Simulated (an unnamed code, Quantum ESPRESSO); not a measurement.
# AlN (001), zinc blende: a film clamped to its substrate

A thin film takes the in-plane lattice of its substrate and is free along the normal. How do the free axis and the stress follow the misfit? The strained cell has c along the film normal; unstrained it is a = 3.0952 Å, b = 3.0952 Å, c = 4.3773 Å, α = 90.00°, β = 90.00°, γ = 90.00°, with 4 atoms.

Calculated with the unnamed code, PBEsol, PAW files of the set soft_1, cutoff 600 eV, Fermi–Dirac smearing 0.02 eV, k-mesh 9×9×6, no spin polarisation, no spin-orbit coupling.

Relaxed positions at 0 %:

```
atom       x       y       z
  Al  0.0000  0.0000  0.0000
  Al  0.5000  0.5000  0.5000
   N  0.5000  0.0000  0.7500
   N  0.0000  0.5000  0.2500
```

```
ε∥ (%)   a (Å)   c (Å)  ε⊥ (%)  σ (GPa, tension positive)
    −3  3.0023  4.5113   3.062                      −9.38
    −2  3.0333  4.4688   2.092                      −5.96
     0  3.0952  4.3773   0.000                       0.00
     1  3.1261  4.3278  −1.130                       2.58
     2  3.1571  4.2755  −2.325                       4.91
     3  3.1881  4.2202  −3.587                       7.02
```

**Question.** A film of this kind shows the reflection with d = c/4 at 2θ = 88.283° (Cu Kα1, λ = 1.5406 Å). What are its in-plane strain and stress?

Least squares with y = y0 + y1 ε + y2 ε² (ε in %) gives ε⊥ = 0.002 + (−1.1068) ε + (−0.0295) ε² and σ = −0.01 + (2.728) ε + (−0.130) ε² GPa. The linear terms put the ratio of free to applied strain at −1.107 and the biaxial modulus at 273 GPa.

Bragg's law gives c = 4λ/(2 sin θ) = 4.4243 Å, so ε⊥ = 1.074 %. Solving the quadratic for the root near zero gives ε∥ = −0.99 % and σ = −2.85 GPa. The run was made at −1 % and its stress is −2.84 GPa.

For a cubic crystal strained in (001), ε⊥/ε∥ = −R with R = 2C12/C11, the modulus is C11 + C12 − 2C12²/C11 = C11(1 + R/2 − R²/2), so C11 = 290 GPa and C12 = 160 GPa.

The negative ε² term means that the crystal stiffens in compression and softens in tension.

The same fit over all rows at other levels or in other programs gives the strain ratio = −1.109 with PBEsol (Quantum ESPRESSO, GBRV), −1.103 with PBEsol (Quantum ESPRESSO, PseudoDojo) and −1.116 with LDA (Quantum ESPRESSO, GBRV).

Measured cost of this study's runs, whether or not they are used above (AlN), on shared hosts:

| program | run | level | atoms | k-mesh | cutoff | hardware | runs | wall time |
| --- | --- | --- | --- | --- | --- | --- | --- | --- |
| unnamed code | cell relaxation | PBEsol | 2 | 11×11×11 | 600 eV | 8 threads of Arm Neoverse N1 | 1 | 2.4 s |
| unnamed code | cell relaxation and bands | PBEsol | 4 | 9×9×6 | 600 eV | 8 threads of Arm Neoverse N1 | 7 | 4.8 to 7.2 s each |

[Logs are printed without paths, hosts, clocks, repeated set-up lines and the standing remarks that a program may print on its own settings, such as how far it seeks lower states.]

[This study's Quantum ESPRESSO runs used version 7.5.]
